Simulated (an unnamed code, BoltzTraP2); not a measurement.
# SiGeC2 (invented, CuAu-ordered zincblende type): band edges against volume, part 2 of 4

Wanted: the band edges of SiGeC2 (invented, CuAu-ordered zincblende type) over a range of volumes. The cell was relaxed beforehand at this level; its volume lies 2.1 % under that of the starting entry.

unnamed code; DFT PBEsol, scalar-relativistic, plane waves, PAW.

So far, gap on the ground-state mesh (eV): step 2 (tighter thresholds) 1.38; step 3 (effective masses) 1.38.

**5. Band mesh and path, V/V0 1.06**

Transport needs the bands over the whole zone. They are solved at fixed density on 14×14×10 points, with empty bands.

input.yaml reads:

```yaml
crystal:
  lattice:
    - [3.2171117566, 0.0, 0.0]
    - [0.0, 3.2171117566, 0.0]
    - [0.0, 0.0, 4.5425018183]
  atoms:
    - { symbol: Si, position: [0.0, 0.0, 0.0] }
    - { symbol: Ge, position: [0.5, 0.5, 0.5] }
    - { symbol: C, position: [0.0, 0.5, 0.2362794381] }
    - { symbol: C, position: [0.5, 0.0, 0.7637205619] }
kpoints:
  mp_grid: { grid: [8, 8, 6] }
  band_path:
    path:
      - [[0.0, 0.0, 0.0], [0.0, 0.5, 0.0], [0.5, 0.5, 0.0], [0.0, 0.0, 0.0], [0.0, 0.0, 0.5], [0.0, 0.5, 0.5], [0.5, 0.5, 0.5], [0.0, 0.0, 0.5]]
      - [[0.0, 0.5, 0.0], [0.0, 0.5, 0.5]]
      - [[0.5, 0.5, 0.0], [0.5, 0.5, 0.5]]
    npoints: 8
hamiltonian:
  xc: pbesol
scf:
  occupations: { method: gaussian, width: 0.01 }
  n_extra_bands: 10
output:
  eigenvalues: true
  boltztrap: { nscf_kmesh: [14, 14, 10] }
checkpoint:
  read: start.run
  write: ck
  compress: false
  write_wavefunctions: false
  write_every: 100000
```

Launch:

```sh
$ dft run input.yaml --threads 4 --pin off --max-ram 8192MiB --backend cpu --events-out ev --progress --plain --runs-dir out
```

Numbers of over 12 decimals in the logs are rounded to 6 here.

The log of the run:

```text
[...]
Crystal: 4 atoms, lattice volume = 47.014 Å³
Basis set: ecut = 420 eV, 919 PW (Γ)
Bands: 23, of which v1, the nominal top of the filled ones, is band 13 counted from 1 (12 counted from 0)
Symmetry: 8 space group operations
[...]
k-points: 60 of 384 (time reversal used)
[...]
SCF iter   6: F=-5368.020789 eV  HF=-5368.020789 eV  |F-HF|=1.82e-12  |Δ(HF+E_count)|=  2.73e-12  Δρ=3.72e-9  dr2=5.04e-15  ethr=1.00e-12  ⟨swp⟩=1.0  Hψ=3000  notcnv=0
SCF 1 converged in 6 iterations: F = -5368.020789 eV  dr2 = 5.04e-15
[...]
SCF converged after 6 iterations
Free energy (F): -5368.020789 eV
[...]
Internal energy: -5368.020789 eV  (E = F + TS)
E sigma→0 (E₀):  -5368.020789 eV
Fermi energy:    10.333436 eV
[...]
--- Band table (eV; the first three rows and the last of 60) ---
  k-point 0: bands = [... 9 lower, 6.2823, 9.3202, 9.6262, 9.6262, 11.3706, 12.9935, 13.8282, 15.9664, ... 6 higher]
  k-point 1: bands = [... 9 lower, 6.4302, 8.8091, 9.2682, 9.2682, 11.4291, 13.3306, 14.3312, 15.4638, ... 6 higher]
  k-point 2: bands = [... 9 lower, 6.8542, 7.5732, 8.4847, 8.4847, 11.9741, 14.0452, 14.3284, 15.1751, ... 6 higher]
  k-point 59: bands = [... 9 lower, 4.7319, 4.9908, 4.9908, 5.0129, 14.7671, 14.7671, 16.5835, 17.9952, ... 6 higher]
```

It took 5.1 s on 4 threads of Arm Neoverse V2, shared host; peak memory 0.39 GiB; 19 s of CPU time.

Electronic bands along the path, in eV, zero at the Fermi level of the run; v1 is the highest filled band, c1 the lowest empty one:

| point | v4 | v3 | v2 | v1 | c1 | c2 | c3 | c4 |
| --- | --- | --- | --- | --- | --- | --- | --- | --- |
| Γ | -4.05 | -1.01 | -0.71 | -0.71 | 1.04 | 2.66 | 3.50 | 5.63 |
| halfway | -3.54 | -3.48 | -2.32 | -0.95 | 2.17 | 4.51 | 5.32 | 6.13 |
| X | -5.18 | -4.97 | -2.33 | -1.81 | 3.77 | 4.58 | 6.33 | 6.71 |
| halfway | -4.66 | -4.52 | -4.03 | -3.68 | 2.57 | 2.92 | 3.95 | 5.55 |
| M | -4.13 | -3.98 | -3.98 | -3.85 | 0.71 | 0.71 | 2.04 | 3.62 |
| halfway | -5.36 | -4.32 | -2.73 | -2.68 | 2.71 | 4.30 | 4.33 | 7.28 |
| Γ | -4.05 | -1.01 | -0.71 | -0.71 | 1.04 | 2.66 | 3.50 | 5.63 |
| halfway | -3.72 | -2.09 | -1.43 | -1.43 | 1.30 | 3.32 | 4.41 | 4.65 |
| Z | -3.01 | -3.01 | -2.48 | -2.48 | 2.34 | 3.09 | 4.49 | 4.78 |
| halfway | -2.66 | -2.58 | -2.41 | -2.09 | 3.44 | 4.04 | 5.50 | 6.03 |
| R | -2.26 | -2.00 | -1.83 | -1.63 | 2.70 | 3.51 | 5.64 | 5.92 |
| halfway | -4.68 | -4.50 | -3.05 | -3.04 | 3.99 | 4.41 | 5.07 | 5.67 |
| A | -5.60 | -5.34 | -5.34 | -5.32 | 4.43 | 4.43 | 6.25 | 7.66 |
| halfway | -5.10 | -5.07 | -2.20 | -1.86 | 3.92 | 4.29 | 6.27 | 7.16 |
| Z | -3.01 | -3.01 | -2.48 | -2.48 | 2.34 | 3.09 | 4.49 | 4.78 |
| jump to X | -5.18 | -4.97 | -2.33 | -1.81 | 3.77 | 4.58 | 6.33 | 6.71 |
| halfway | -3.34 | -3.26 | -2.30 | -1.72 | 3.91 | 3.91 | 5.58 | 5.82 |
| R | -2.26 | -2.00 | -1.83 | -1.63 | 2.70 | 3.51 | 5.64 | 5.92 |
| jump to M | -4.13 | -3.98 | -3.98 | -3.85 | 0.71 | 0.71 | 2.04 | 3.62 |
| halfway | -4.78 | -4.75 | -4.75 | -4.73 | 2.29 | 2.29 | 3.75 | 5.00 |
| A | -5.60 | -5.34 | -5.34 | -5.32 | 4.43 | 4.43 | 6.25 | 7.66 |

The path shows an indirect gap of 1.41 eV (valence top at Γ, conduction bottom at M). The least direct gap is 1.74 eV.

**6. Effective masses, V/V0 1.06**

input.yaml, the sections that differ from step 5:

```yaml
kpoints:
  mp_grid: { grid: [8, 8, 6] }
output:
  eigenvalues: true
  eigenstates:
    kpoints:
      - [-0.5, -0.5, 0.0]
      - [-0.495903846, -0.5, 0.0]
      - [-0.5, -0.495903846, 0.0]
      - [-0.5, -0.5, 0.005783693]
      - [-0.497103582, -0.497103582, 0.0]
      - [-0.497103582, -0.502896418, 0.0]
      - [-0.497103582, -0.5, 0.004089689]
      - [-0.497103582, -0.5, -0.004089689]
      [... 151 more points cut here ...]
# crystal, hamiltonian, scf, checkpoint: as in step 5
```

The log of the run:

```text
[...]
Crystal: 4 atoms, lattice volume = 47.014 Å³
Basis set: ecut = 420 eV, 919 PW (Γ)
Bands: 23, of which v1, the nominal top of the filled ones, is band 13 counted from 1 (12 counted from 0)
Symmetry: 8 space group operations
[...]
k-points: 60 of 384 (time reversal used)
[...]
--- Band table (eV; the first three rows and the last of 60) ---
  k-point 0: bands = [... 9 lower, 6.2823, 9.3202, 9.6262, 9.6262, 11.3706, 12.9935, 13.8282, 15.9664, ... 6 higher]
  k-point 1: bands = [... 9 lower, 6.4302, 8.8091, 9.2682, 9.2682, 11.4291, 13.3306, 14.3312, 15.4638, ... 6 higher]
  k-point 2: bands = [... 9 lower, 6.8542, 7.5732, 8.4847, 8.4847, 11.9741, 14.0452, 14.3284, 15.1751, ... 6 higher]
  k-point 59: bands = [... 9 lower, 4.7319, 4.9908, 4.9908, 5.0129, 14.7671, 14.7671, 16.5835, 17.9952, ... 6 higher]
[key lines of the parts left out:]
SCF converged after 6 iterations
Free energy (F): -5368.020789 eV
Fermi energy:    10.333436 eV
```

Wall time 3.9 s (4 threads); peak memory 0.39 GiB; 15 s of CPU time.

Principal masses from central differences at 0.008 and 0.03 1/Å; none where several bands meet, where no mass tensor could be fitted or where the gap at the point is too small for a parabola. Band extrema:

| band | point | k1 | k2 | k3 | valleys in the zone | degeneracy | E - E_VBM (eV) | direct gap there (eV) | m1 (m_e) | m2 (m_e) | m3 (m_e) | DOS mass of one valley (m_e) | conductivity mass (m_e) | non-parabolicity (1/eV) |
| --- | --- | --- | --- | --- | --- | --- | --- | --- | --- | --- | --- | --- | --- | --- |
| conduction | M | -0.5 | -0.5 | 0 | 1 | 2 | 1.415 | 4.562 | - | - | - | - | - | - |
| conduction | Γ-Z 0.14 | 0 | 0 | 0.0704 | 2 | 1 | 1.739 | 1.808 | 0.317 | 0.317 | 1.93 | 0.579 | 0.44 | - |
| valence | Γ | 0 | 0 | 0 | 1 | 2 | 0 | 1.744 | - | - | - | - | - | - |

At V/V0 = 1.06 the gap is 1.41 eV, from Γ to M, against 1.38 eV (Γ to M) at 1.

**7. Another volume, V/V0 1.03**

The next volume of the series.

The cell differs from the one that the last finished run ended in (a 3.217 → 3.187 Å, b 3.217 → 3.187 Å, c 4.543 → 4.497 Å).

input.yaml reads:

```yaml
crystal:
  lattice:
    - [3.1872435717, 0.0, 0.0]
    - [0.0, 3.1872435717, 0.0]
    - [0.0, 0.0, 4.4970555998]
  atoms:
    - { symbol: Si, position: [0.0, 0.0, 0.0] }
    - { symbol: Ge, position: [0.5, 0.5, 0.5] }
    - { symbol: C, position: [0.0, 0.5, 0.2363449549] }
    - { symbol: C, position: [0.5, 0.0, 0.7636550451] }
kpoints:
  mp_grid: { grid: [8, 8, 6] }
hamiltonian:
  xc: pbesol
scf:
  occupations: { method: gaussian, width: 0.02 }
output:
  forces: true
  stress: true
  eigenvalues: true
  write_density: true
  write_potential: true
  elf: true
  volumetric_format: npy
relax:
  adjacent_minimum: "off"
  f_tol: 0.001
  max_steps: 60
  cell: { stress_tol: 0.02, fix: [volume] }
```

The log of the run:

```text
[...]
Crystal: 4 atoms, lattice volume = 45.683 Å³
Basis set: ecut = 420 eV, 903 PW (Γ), exchange–correlation on 48×48×64 points (8 copies of the dense FFT grid, shifted against one another)
Bands: 17, of which v1, the nominal top of the filled ones, is band 13 counted from 1 (12 counted from 0)
Symmetry: 8 space group operations
[...]
k-points: 60 of 384 (time reversal used)
[...]
--- Relaxed structure (3 steps of the walk, 3 accepted, 1 SCFs on fresh bases) ---
[...]
cell:  # Å, volume = 45.6834 Å³
    - [3.186835, 0.0, 0]
    - [0.0, 3.186835, 0.0]
    - [0, 0.0, 4.498210]
  atoms:
    - { symbol: Si, position: [0, 0.0, 0] }
    - { symbol: Ge, position: [0.5, 0.5, 0.5] }
    - { symbol: C, position: [0, 0.5, 0.236328] }
    - { symbol: C, position: [0.5, 0.0, 0.763672] }
[key lines of the parts left out:]
SCF converged after 5 iterations
Free energy (F): -5368.088585 eV
Fermi energy:    10.720288 eV
P = ⅓ Tr σ = -5.6703 GPa (-56.703 kbar)
```

The job ended after 4.5 s (4 threads; peak memory 0.4 GiB).

Little changed from the start: no atom moved by 0.005 Å and no cell edge by 0.1 %.

**8. Band mesh and path, V/V0 1.03**

input.yaml reads:

```yaml
crystal:
  lattice:
    - [3.1868345253, 0.0, 0.0]
    - [0.0, 3.1868345253, 0.0]
    - [0.0, 0.0, 4.4982101137]
  atoms:
    - { symbol: Si, position: [0.0, 0.0, 0.0] }
    - { symbol: Ge, position: [0.5, 0.5, 0.5] }
    - { symbol: C, position: [0.0, 0.5, 0.2363283814] }
    - { symbol: C, position: [0.5, 0.0, 0.7636716186] }
kpoints:
  mp_grid: { grid: [8, 8, 6] }
  band_path:
    path:
      - [[0.0, 0.0, 0.0], [0.0, 0.5, 0.0], [0.5, 0.5, 0.0], [0.0, 0.0, 0.0], [0.0, 0.0, 0.5], [0.0, 0.5, 0.5], [0.5, 0.5, 0.5], [0.0, 0.0, 0.5]]
      - [[0.0, 0.5, 0.0], [0.0, 0.5, 0.5]]
      - [[0.5, 0.5, 0.0], [0.5, 0.5, 0.5]]
    npoints: 8
hamiltonian:
  xc: pbesol
scf:
  occupations: { method: gaussian, width: 0.01 }
  n_extra_bands: 10
output:
  eigenvalues: true
  boltztrap: { nscf_kmesh: [14, 14, 10] }
checkpoint:
  read: start.run
  write: ck
  compress: false
  write_wavefunctions: false
  write_every: 100000
```

The log of the run:

```text
[...]
Crystal: 4 atoms, lattice volume = 45.683 Å³
Basis set: ecut = 420 eV, 903 PW (Γ)
Bands: 23, of which v1, the nominal top of the filled ones, is band 13 counted from 1 (12 counted from 0)
Symmetry: 8 space group operations
[...]
k-points: 60 of 384 (time reversal used)
[...]
--- Band table (eV; the first three rows and the last of 60) ---
  k-point 0: bands = [... 9 lower, 6.5975, 9.6979, 10.0209, 10.0209, 11.7696, 13.4960, 14.4907, 16.5192, ... 6 higher]
  k-point 1: bands = [... 9 lower, 6.7491, 9.2080, 9.6543, 9.6543, 11.8360, 13.8124, 14.9946, 16.0095, ... 6 higher]
  k-point 2: bands = [... 9 lower, 7.1843, 7.9860, 8.8511, 8.8511, 12.4023, 14.5348, 14.8365, 15.8217, ... 6 higher]
  k-point 59: bands = [... 9 lower, 4.9771, 5.2564, 5.2564, 5.2855, 15.2092, 15.2092, 17.2492, 18.6373, ... 6 higher]
[key lines of the parts left out:]
SCF converged after 6 iterations
Free energy (F): -5368.088600 eV
Fermi energy:    10.720287 eV
```

Elapsed: 5 s, on 4 threads; peak memory 0.39 GiB; 19 s of CPU time.

Electronic bands along the path, in eV, zero at the Fermi level of the run; v1 is the highest filled band, c1 the lowest empty one:

| point | v4 | v3 | v2 | v1 | c1 | c2 | c3 | c4 |
| --- | --- | --- | --- | --- | --- | --- | --- | --- |
| Γ | -4.12 | -1.02 | -0.70 | -0.70 | 1.05 | 2.78 | 3.77 | 5.80 |
| halfway | -3.55 | -3.54 | -2.35 | -0.94 | 2.21 | 4.78 | 5.48 | 6.30 |
| X | -5.27 | -5.07 | -2.35 | -1.83 | 3.87 | 4.74 | 6.52 | 6.93 |
| halfway | -4.75 | -4.61 | -4.10 | -3.76 | 2.60 | 2.97 | 4.10 | 5.68 |
| M | -4.19 | -4.05 | -4.05 | -3.93 | 0.70 | 0.70 | 2.13 | 3.71 |
| halfway | -5.48 | -4.31 | -2.77 | -2.72 | 2.79 | 4.35 | 4.49 | 7.56 |
| Γ | -4.12 | -1.02 | -0.70 | -0.70 | 1.05 | 2.78 | 3.77 | 5.80 |
| halfway | -3.79 | -2.06 | -1.44 | -1.44 | 1.33 | 3.41 | 4.61 | 4.86 |
| Z | -3.05 | -3.05 | -2.52 | -2.52 | 2.42 | 3.18 | 4.63 | 4.96 |
| halfway | -2.69 | -2.59 | -2.41 | -2.12 | 3.58 | 4.23 | 5.64 | 6.24 |
| R | -2.27 | -2.02 | -1.83 | -1.64 | 2.94 | 3.75 | 5.75 | 6.03 |
| halfway | -4.74 | -4.56 | -3.10 | -3.08 | 4.09 | 4.50 | 5.24 | 5.86 |
| A | -5.74 | -5.46 | -5.46 | -5.43 | 4.49 | 4.49 | 6.53 | 7.92 |
| halfway | -5.19 | -5.16 | -2.22 | -1.87 | 4.08 | 4.38 | 6.45 | 7.34 |
| Z | -3.05 | -3.05 | -2.52 | -2.52 | 2.42 | 3.18 | 4.63 | 4.96 |
| jump to X | -5.27 | -5.07 | -2.35 | -1.83 | 3.87 | 4.74 | 6.52 | 6.93 |
| halfway | -3.37 | -3.29 | -2.31 | -1.74 | 4.07 | 4.15 | 5.73 | 5.91 |
| R | -2.27 | -2.02 | -1.83 | -1.64 | 2.94 | 3.75 | 5.75 | 6.03 |
| jump to M | -4.19 | -4.05 | -4.05 | -3.93 | 0.70 | 0.70 | 2.13 | 3.71 |
| halfway | -4.89 | -4.85 | -4.85 | -4.82 | 2.31 | 2.31 | 3.89 | 5.13 |
| A | -5.74 | -5.46 | -5.46 | -5.43 | 4.49 | 4.49 | 6.53 | 7.92 |

The electronic bands as a text plot (rows in eV, shown from -8.7 to 3.7 only):

```
    3.4 | +   +  + + +  + ++ +  + ++ +++  +          +++   +  +
    2.9 |+   +    +    + +    ++    +   ++            ++    +  +
    2.4 |   +     + + ++    +     ++                         +
    1.9 |  +       + +  +        +                            +
    1.4 |++           ++     +  +                            +
    0.9 |           +++       ++
    0.3 |
   -0.2 |
   -0.7 |****                ***
   -1.2 |**  *              *****
   -1.7 | **  **            *         ****         **   *****
   -2.2 |   *  *          **    ***********        **********
   -2.8 |  * ** *        *         ****  ***      *   **
   -3.3 |       **      * **     ***      * *         **  *
   -3.8 | ****   *******       ** *        *     *   *
   -4.3 |*    *   *****  *   **    *        **      * ** *   **
   -4.8 | *    ****    *    *      **       * * *     ***     **
   -5.3 |    * **       ****      * *          *   * *         **
   -5.9 |  *  *         **       *   *       ****** **          *
   -6.4 |   ***                      *              *
   -6.9 |      ****    *        *                  *    *
   -7.4 |     *  ***                  *           **    **
   -7.9 |    *     *  *               *      ******      *
   -8.4 |   *       **  ****   *       *    *** **        *  ****
         Γ     X     M        Γ   Z      R     A       Z|X R|M  A
```

The path shows an indirect gap of 1.40 eV (valence top at Γ, conduction bottom at M). The least direct gap is 1.75 eV.

**9. Effective masses, V/V0 1.03**

input.yaml, the sections that differ from step 8:

```yaml
kpoints:
  mp_grid: { grid: [8, 8, 6] }
output:
  eigenvalues: true
  eigenstates:
    kpoints:
      - [-0.5, -0.5, 0.0]
      - [-0.495942396, -0.5, 0.0]
      - [-0.5, -0.495942396, 0.0]
      - [-0.5, -0.5, 0.005727299]
      - [-0.497130841, -0.497130841, 0.0]
      - [-0.497130841, -0.502869159, 0.0]
      - [-0.497130841, -0.5, 0.004049812]
      - [-0.497130841, -0.5, -0.004049812]
      [... 151 more points cut here ...]
# crystal, hamiltonian, scf, checkpoint: as in step 8
```

The log of the run:

```text
[...]
Crystal: 4 atoms, lattice volume = 45.683 Å³
Basis set: ecut = 420 eV, 903 PW (Γ)
Bands: 23, of which v1, the nominal top of the filled ones, is band 13 counted from 1 (12 counted from 0)
Symmetry: 8 space group operations
[...]
k-points: 60 of 384 (time reversal used)
[...]
--- Band table (eV; the first three rows and the last of 60) ---
  k-point 0: bands = [... 9 lower, 6.5975, 9.6979, 10.0209, 10.0209, 11.7696, 13.4960, 14.4907, 16.5192, ... 6 higher]
  k-point 1: bands = [... 9 lower, 6.7491, 9.2080, 9.6543, 9.6543, 11.8360, 13.8124, 14.9946, 16.0095, ... 6 higher]
  k-point 2: bands = [... 9 lower, 7.1843, 7.9860, 8.8511, 8.8511, 12.4023, 14.5348, 14.8365, 15.8217, ... 6 higher]
  k-point 59: bands = [... 9 lower, 4.9771, 5.2564, 5.2564, 5.2855, 15.2092, 15.2092, 17.2492, 18.6373, ... 6 higher]
[key lines of the parts left out:]
SCF converged after 6 iterations
Free energy (F): -5368.088600 eV
Fermi energy:    10.720287 eV
```

Run time: 4 s. Hardware: 4 threads; peak memory 0.39 GiB; 15 s of CPU time.

At V/V0 = 1.03 the gap is 1.40 eV, from Γ to M, against 1.41 eV (Γ to M) at 1.06.

**10. Another volume, V/V0 0.97**

The next volume of the series.

The cell differs from the one that the last finished run ended in (a 3.187 → 3.124 Å, b 3.187 → 3.124 Å, c 4.498 → 4.408 Å).

input.yaml reads:

```yaml
crystal:
  lattice:
    - [3.1241131656, 0.0, 0.0]
    - [0.0, 3.1241131656, 0.0]
    - [0.0, 0.0, 4.4079814704]
  atoms:
    - { symbol: Si, position: [0.0, 0.0, 0.0] }
    - { symbol: Ge, position: [0.5, 0.5, 0.5] }
    - { symbol: C, position: [0.0, 0.5, 0.2363449549] }
    - { symbol: C, position: [0.5, 0.0, 0.7636550451] }
kpoints:
  mp_grid: { grid: [8, 8, 6] }
hamiltonian:
  xc: pbesol
scf:
  occupations: { method: gaussian, width: 0.02 }
output:
  forces: true
  stress: true
  eigenvalues: true
relax:
  adjacent_minimum: "off"
  f_tol: 0.001
  max_steps: 60
  cell: { stress_tol: 0.02, fix: [volume] }
```

The log of the run:

```text
[...]
Crystal: 4 atoms, lattice volume = 43.022 Å³
Basis set: ecut = 420 eV, 855 PW (Γ), exchange–correlation on 48×48×60 points (8 copies of the dense FFT grid, shifted against one another)
Bands: 17, of which v1, the nominal top of the filled ones, is band 13 counted from 1 (12 counted from 0)
Symmetry: 8 space group operations
[...]
k-points: 60 of 384 (time reversal used)
[...]
--- Relaxed structure (2 steps of the walk, 2 accepted, 1 SCFs on fresh bases) ---
[...]
cell:  # Å, volume = 43.0223 Å³
    - [3.124626, 0, 0]
    - [0, 3.124626, 0]
    - [1.0030791304341592e-19, 0, 4.406536]
  atoms:
    - { symbol: Si, position: [0, 0, 0] }
    - { symbol: Ge, position: [0.5, 0.5, 0.500000] }
    - { symbol: C, position: [0, 0.5, 0.236353] }
    - { symbol: C, position: [0.5, 0, 0.763647] }
[key lines of the parts left out:]
SCF converged after 5 iterations
Free energy (F): -5368.086002 eV
Fermi energy:    11.559452 eV
P = ⅓ Tr σ = 6.6031 GPa (66.031 kbar)
```

The job ended after 3.2 s (4 threads; peak memory 0.4 GiB).

Little changed from the start: no atom moved by 0.005 Å and no cell edge by 0.1 %.

**11. Band mesh and path, V/V0 0.97**

input.yaml reads:

```yaml
crystal:
  lattice:
    - [3.1246255232, 0.0, 0.0]
    - [0.0, 3.1246255232, 0.0]
    - [0.0, 0.0, 4.4065359996]
  atoms:
    - { symbol: Si, position: [0.0, 0.0, 0.0] }
    - { symbol: Ge, position: [0.5, 0.5, 0.5] }
    - { symbol: C, position: [0.0, 0.5, 0.2363533366] }
    - { symbol: C, position: [0.5, 0.0, 0.7636466634] }
kpoints:
  mp_grid: { grid: [8, 8, 6] }
  band_path:
    path:
      - [[0.0, 0.0, 0.0], [0.0, 0.5, 0.0], [0.5, 0.5, 0.0], [0.0, 0.0, 0.0], [0.0, 0.0, 0.5], [0.0, 0.5, 0.5], [0.5, 0.5, 0.5], [0.0, 0.0, 0.5]]
      - [[0.0, 0.5, 0.0], [0.0, 0.5, 0.5]]
      - [[0.5, 0.5, 0.0], [0.5, 0.5, 0.5]]
    npoints: 8
hamiltonian:
  xc: pbesol
scf:
  occupations: { method: gaussian, width: 0.01 }
  n_extra_bands: 10
output:
  eigenvalues: true
  boltztrap: { nscf_kmesh: [14, 14, 10] }
checkpoint:
  read: start.run
  write: ck
  compress: false
  write_wavefunctions: false
  write_every: 100000
```

The log of the run:

```text
[...]
Crystal: 4 atoms, lattice volume = 43.022 Å³
Basis set: ecut = 420 eV, 855 PW (Γ)
Bands: 23, of which v1, the nominal top of the filled ones, is band 13 counted from 1 (12 counted from 0)
Symmetry: 8 space group operations
[...]
k-points: 60 of 384 (time reversal used)
[...]
--- Band table (eV; the first three rows and the last of 60) ---
  k-point 0: bands = [... 9 lower, 7.2819, 10.5136, 10.8784, 10.8784, 12.6378, 14.5532, 15.9325, 17.7198, ... 6 higher]
  k-point 1: bands = [... 9 lower, 7.4420, 10.0645, 10.4928, 10.4928, 12.7167, 14.8471, 16.4165, 17.2027, ... 6 higher]
  k-point 2: bands = [... 9 lower, 7.9011, 8.8751, 9.6471, 9.6471, 13.3278, 15.5844, 15.9412, 17.2066, ... 6 higher]
  k-point 59: bands = [... 9 lower, 5.5087, 5.8340, 5.8340, 5.8787, 16.1668, 16.1668, 18.6936, 19.9761, ... 6 higher]
[key lines of the parts left out:]
SCF converged after 7 iterations
Free energy (F): -5368.086007 eV
Fermi energy:    11.559452 eV
```

Run time: 4.9 s. Hardware: 4 threads; peak memory 0.38 GiB.

[end of part 2 of 4]

[Launcher and loader lines and one remark on files are left out of these logs.]

[Logs are printed without paths, hosts, clocks, repeated set-up lines and the standing remarks that a program may print on its own settings, such as how far it seeks lower states.]

[Hosts, paths, dates, database ids (printed as entryN), source tags and the programs' standing remarks are cut or masked in the printed files.]
